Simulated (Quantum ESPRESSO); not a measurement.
# The (110) face of bcc Mo (7-atom slab): surface electronic structure, part 2 of 2

Wanted: the bands by layer, the work function or ionisation potential, and valence spectra of the (110) face of bcc Mo (7-atom slab).

Quantum ESPRESSO 7.5; DFT, PBEsol, plane waves, ultrasoft GBRV pseudopotentials, scalar-relativistic.

So far, work function, upper face (eV): step 4 (planar potential and vacuum level) 4.66.

### 6. Bands by layer

The bands are solved at chosen points on the fixed potential, and their plane-wave coefficients give each state's share by layer.

Input file bands.in:

```
&control
  calculation = 'bands'
  prefix = 'pes'
  outdir = './tmp'
  pseudo_dir = './pp'
  verbosity = 'high'
/
&system
  ibrav = 0
  nat = 7
  ntyp = 1
  ecutwfc = 40.0
  ecutrho = 200.0
  occupations = 'smearing'
  nbnd = 57
  smearing = 'fd'
  degauss = 0.00367
/
&electrons
  conv_thr = 4.2e-08
  mixing_beta = 0.3
  electron_maxstep = 120
  mixing_mode = 'local-TF'
  diago_full_acc = .true.
/
ATOMIC_SPECIES
Mo 95.9500 mo_pbesol_v1.uspp.F.UPF
CELL_PARAMETERS angstrom
 3.146999920 0.000000000 0.000000000
 1.573499960 2.225265680 0.000000000
 0.000000000 0.000000000 27.351589680
ATOMIC_POSITIONS crystal
Mo 0.000000000 0.000000000 0.738529320
Mo 0.500000000 0.000000000 0.662232160
Mo 0.000000000 0.000000000 0.581357790
Mo 0.500000000 0.000000000 0.500000000
Mo 0.000000000 0.000000000 0.418642210
Mo 0.500000000 0.000000000 0.337767840
Mo 0.000000000 0.000000000 0.261470680
K_POINTS crystal
38
 0.50000000 0.00000000 0.00000000 1
 0.45000000 0.00000000 0.00000000 1
 0.40000000 0.00000000 0.00000000 1
 0.35000000 0.00000000 0.00000000 1
 0.30000000 0.00000000 0.00000000 1
 0.25000000 0.00000000 0.00000000 1
 ! [... 30 more points ...]
 0.44444444 -0.44444444 0.00000000 1
 0.47222222 -0.47222222 0.00000000 1
```

On the command line:

```console
$ OMP_NUM_THREADS=1 mpirun -n 4 pw.x -nk 4 -in bands.in > bands.out
```

Run time: 56 s. Hardware: 4 MPI ranks of Intel Xeon Platinum 8488C (Sapphire Rapids), shared host; 3.7 min of CPU time.

A(k,E), total over k along the path and E. Zero: Fermi level.

Values in eV⁻¹, 12 rows by 16 columns, each cell a mean:
```
0.1 0.1 0.1 0.1 0.0 0.3 1.3 0.1 0.1 0.1 0.1 0.1 0.1 0.1 0.1 0.1
2.0 0.5 0.2 0.2 0.1 1.3 2.8 1.7 0.2 0.2 0.2 0.1 1.0 2.7 2.8 2.4
6.9 5.7 3.3 3.5 0.3 3.8 5.3 6.6 4.9 3.7 2.7 1.3 3.2 3.1 2.4 5.9
2.1 2.0 3.5 2.9 3.8 5.1 2.4 1.9 2.7 3.1 3.6 4.9 3.8 2.6 2.8 2.7
1.9 2.0 3.4 3.1 6.3 3.1 1.9 2.3 1.9 3.4 3.7 2.6 1.6 3.0 3.0 2.0
2.2 4.8 6.1 8.2 7.2 2.0 1.7 2.4 5.5 6.9 7.9 6.5 4.6 3.0 4.0 2.4
3.1 5.1 3.8 2.4 4.1 3.1 1.8 3.7 5.2 3.0 2.6 5.9 5.1 4.4 4.4 3.1
4.8 3.3 2.4 2.1 1.8 3.8 3.3 4.5 2.9 2.3 2.0 2.7 5.0 6.6 6.5 5.1
3.4 3.9 2.9 1.1 3.4 5.2 4.2 3.7 3.8 2.1 1.6 3.6 5.0 4.1 3.5 3.5
2.9 2.2 2.4 3.7 1.9 2.0 4.5 2.6 2.2 2.9 3.3 1.5 0.3 0.2 0.2 2.5
0.2 0.2 1.5 1.5 0.8 0.1 0.2 0.1 0.5 1.6 1.6 0.5 0.1 0.1 0.1 0.1
0.1 0.1 0.4 0.9 0.1 0.1 0.1 0.1 0.1 0.6 0.7 0.1 0.0 0.0 0.0 0.1
```
Columns: k along the path (Å⁻¹) from 0 to 6.20 (not evenly spaced); rows upwards: E (eV) from -7.7 to 3.7.

A(k,E), top over k along the path and E. Zero: Fermi level.

Ten even steps from '_' (0.01 eV⁻¹) to '@' (3.38 eV⁻¹), each cell a mean:
```
______________________....__________________________________
______________________..____________________________________
______________________--::________________________......____
++++::______________::::--++++______________..::--======++++
##++##::..----______--==****++**....==::____::::::::....::##
::::--++++====--__--++==::::::==++======::::--::::::....--::
....__--::::..----**==::........::--..::========--::..::--..
........--::::==++==::__....::__--::::::--++..__::==----....
....::..==--..--****..::......::::==::::**..__..==::==--....
..::::==::**@@@@++::..____..::==----%%%%==++--++::....::::..
....--++****==++##..........::==++##++==**++==--::::--==::..
__..--==--....::====::..____::--==::....::==++--..------..__
++==++--::....::..::::::--++==++--......--==++====------++++
==--::::------..__::::::--==--..::----::....::====++++++====
::::----________::====::..::::--::________--++++++****----::
--::::----____..----======::::::--::____::::--====::..--::::
------..::==----....==++----==::..--------....__________----
....__....::::....____----..__......::::....______________..
________........________________..........__________________
__________......__________________........__________________
____________..______________________..______________________
____________________________________________________________
```
Columns: k along the path (Å⁻¹) from 0 to 6.20 (not evenly spaced); rows upwards: E (eV) from -7.7 to 3.7.

A(k,E), middle over k along the path and E. Zero: Fermi level.

Ten even steps from '_' (0.02 eV⁻¹) to '@' (4.76 eV⁻¹), each cell a mean:
```
______________________....__________________________________
____________________________________________________________
______________________::..________________________..::..____
==--..______________..::::==::________________..::==--::--==
%%****::..::--______--::++##**++....==::____..::--::::..::##
..::::##**====::__::----::::::==**++--==....::::----::..--::
....__........::--++==--::..____..::....==++==--::..::::::..
..::____::..::--====::__....::__....::::----..__..__........
....::__::::..::--++..::....::....--....--______::__....::..
::::--::::++##****::..__..::..--::--****--::::--....__--::::
....--##**##++%%%%--::::....::++**##****@@%%====++--====::..
__..::++++--::--==--....____::--**==::::--##%%==::--==--..__
--==**++::::::::::::::..::--==**==::::::----==++==++====----
****--::::::::..__--::--==**++::::::::::....::--======++****
::::::::________..====....::::::..________::==++**%%@@==--::
::::::--::____..----==----::::::--..____::--==**++--::==::::
::==++..----::--::::++++==--++--::==::::--....________..==::
--::..::..----........==++--..::....----....____________..--
______............______________..__........________________
________........__________________........__________________
__________::::..__________________..::::____________________
____________________________________________________________
```
Columns: k along the path (Å⁻¹) from 0 to 6.20 (not evenly spaced); rows upwards: E (eV) from -7.7 to 3.7.

Peaks of A(k,E) at the labelled points: for each region the eleven nearest the zero at most, each over 6 % of that point's highest, and the highest may be left out; weight and spread sum the levels within three half widths or 0.3 eV, so near peaks share levels. Peaks of the spectral function, the first 40 of 165 rows:

```csv
point,weight on,E (eV),A (1/eV),weight near the peak,rms spread of levels (eV)
"(½,0)",total,-3.34,9.219,4,0.102
"(½,0)",total,-2.88,7.851,4,0.143
"(½,0)",total,-1.48,3.659,1,0
"(½,0)",total,-1.14,3.793,1,0
"(½,0)",total,-0.74,3.633,1,0
"(½,0)",total,-0.04,3.557,1,0
"(½,0)",total,0.44,3.666,1,0
"(½,0)",total,1.14,5.076,3,0.116
"(½,0)",total,1.6,14.53,8,0.164
"(½,0)",total,1.88,5.901,6,0.191
"(½,0)",total,2.1,4.616,2,0.104
"(½,0)",top,-3.28,1.908,0.885,0.105
"(½,0)",top,-3.14,1.925,1.596,0.199
"(½,0)",top,-2.88,2.69,1.395,0.141
"(½,0)",top,-1.48,0.977,0.27,0
"(½,0)",top,-1.14,0.783,0.187,0
"(½,0)",top,-0.74,1.304,0.376,0
"(½,0)",top,-0.04,0.966,0.27,0
"(½,0)",top,0.44,0.968,0.26,0
"(½,0)",top,1.12,1.626,0.781,0.118
"(½,0)",top,1.62,4.289,2.303,0.159
"(½,0)",top,2.08,1.198,0.533,0.104
"(½,0)",middle,-3.36,5.523,2.117,0.086
"(½,0)",middle,-2.88,2.369,1.146,0.144
"(½,0)",middle,-1.48,1.599,0.432,0
"(½,0)",middle,-1.14,2.053,0.577,0
"(½,0)",middle,-0.74,0.871,0.204,0
"(½,0)",middle,-0.04,1.541,0.437,0
"(½,0)",middle,0.44,1.663,0.461,0
"(½,0)",middle,1.38,4.698,2.909,0.153
"(½,0)",middle,1.6,5.83,3.285,0.168
"(½,0)",middle,1.88,2.333,2.504,0.205
"(½,0)",middle,2.1,2.179,0.906,0.104
Γ,total,-5.84,3.62,1,0
Γ,total,-5.3,6.571,3,0.112
Γ,total,-5.08,5.854,4,0.15
Γ,total,-3.36,5.108,2,0.058
Γ,total,-2.94,3.785,1,0
Γ,total,-2.42,3.765,1,0
Γ,total,-1.92,4.417,1,0
```

States with weight above 0.08 nearest the zero at (½,0) of the zone, within the window kept, -7.1 to 3.7 eV (levels that the program groups as degenerate share a row):

```csv
E (eV),"weight, total","weight, top","weight, middle"
-1.48,1.00,0.27,0.43
-1.14,1.00,0.19,0.58
-0.74,1.00,0.38,0.20
-0.05,1.00,0.27,0.44
0.44,1.00,0.26,0.46
1.12,1.00,0.36,0.27
1.35,1.00,0.32,0.34
1.38,1.00,0.10,0.78
1.50,1.00,0.40,0.18
1.59,1.00,0.22,0.55
```

States with weight above 0.08 nearest the zero at Γ of the zone, within the window kept, -7.1 to 3.7 eV (levels that the program groups as degenerate share a row):

```csv
E (eV),"weight, total","weight, top","weight, middle"
-1.27,1.00,0.41,0.17
-1.24,1.00,0.47,0.05
-1.12,1.00,0.35,0.29
-0.97,1.00,0.39,0.21
-0.12,1.00,0.28,0.43
-0.06,1.00,0.27,0.45
0.92,1.00,0.37,0.26
1.10,1.00,0.27,0.46
1.17,1.00,0.17,0.66
1.21,1.00,0.21,0.58
```

States with weight above 0.08 nearest the zero at (0,½) of the zone, within the window kept, -7.1 to 3.7 eV (levels that the program groups as degenerate share a row):

```csv
E (eV),"weight, total","weight, top","weight, middle"
-1.88,1.00,0.28,0.40
-0.60,1.00,0.22,0.55
-0.39,1.00,0.29,0.41
0.43,1.00,0.17,0.60
0.50,1.00,0.20,0.58
1.01,1.00,0.28,0.41
1.21,1.00,0.35,0.30
1.26,1.00,0.43,0.10
1.31,1.00,0.29,0.34
1.71,1.00,0.30,0.40
```

States with weight above 0.08 nearest the zero at (½,½) of the zone, within the window kept, -7.1 to 3.7 eV (levels that the program groups as degenerate share a row):

```csv
E (eV),"weight, total","weight, top","weight, middle"
-1.48,1.00,0.27,0.43
-1.14,1.00,0.19,0.58
-0.74,1.00,0.38,0.20
-0.05,1.00,0.27,0.44
0.44,1.00,0.26,0.46
1.12,1.00,0.36,0.27
1.35,1.00,0.32,0.34
1.38,1.00,0.10,0.78
1.50,1.00,0.40,0.18
1.59,1.00,0.22,0.55
```

### 7. What came out

```json
{
  "work function": "4.66 eV",
  "states held at the top": "-1.24 eV at Γ (48 % on each face)",
  "Mo 4d centre of the filled part above −10 eV, from the plotted curve, layer 3": "-2.87 eV",
  "Mo 4d centre of the filled part above −10 eV, from the plotted curve, layer 1": "-2.39 eV",
  "Mo 4d centre of the filled part above −10 eV, from the plotted curve, middle": "-2.86 eV"
}
```

What this shows: The Fermi level of the (110) face of bcc Mo (7-atom slab) lies 4.66 eV below the vacuum. 1 level of weight over 0.3 between −3.0 and 3.0 eV at the labelled points keeps to the outer layers (over 36 % in the top region, under 6 % in the middle), as surface states do (in so thin a slab a quantum-well level with a node in the middle can look the same); it lies at -1.24 eV (Γ). In the main run, from 1486.7 eV towards hard X-rays the Mo 5s share grows by 32 points, as its cross section falls more slowly with photon energy than those of the shells it gains on. Small or evenly spaced maxima in the DOS and spectra can be ripples of the k-mesh or the slab's few quantum-well levels. The slab's own atoms span 13.0 Å, so bulk bands appear as a few quantum-well levels, and states of the two faces can mix.

[Logs are printed without paths, hosts, clocks, repeated set-up lines and the standing remarks that a program may print on its own settings, such as how far it seeks lower states.]

[Hosts, paths, dates, database ids (printed as entryN), source tags and the programs' standing remarks are cut or masked in the printed files.]

[Maps of the electrostatic potential energy from the unnamed code leave out the sawtooth potential of an applied field or a dipole correction, so their vacuum need not be flat; work functions include it.]
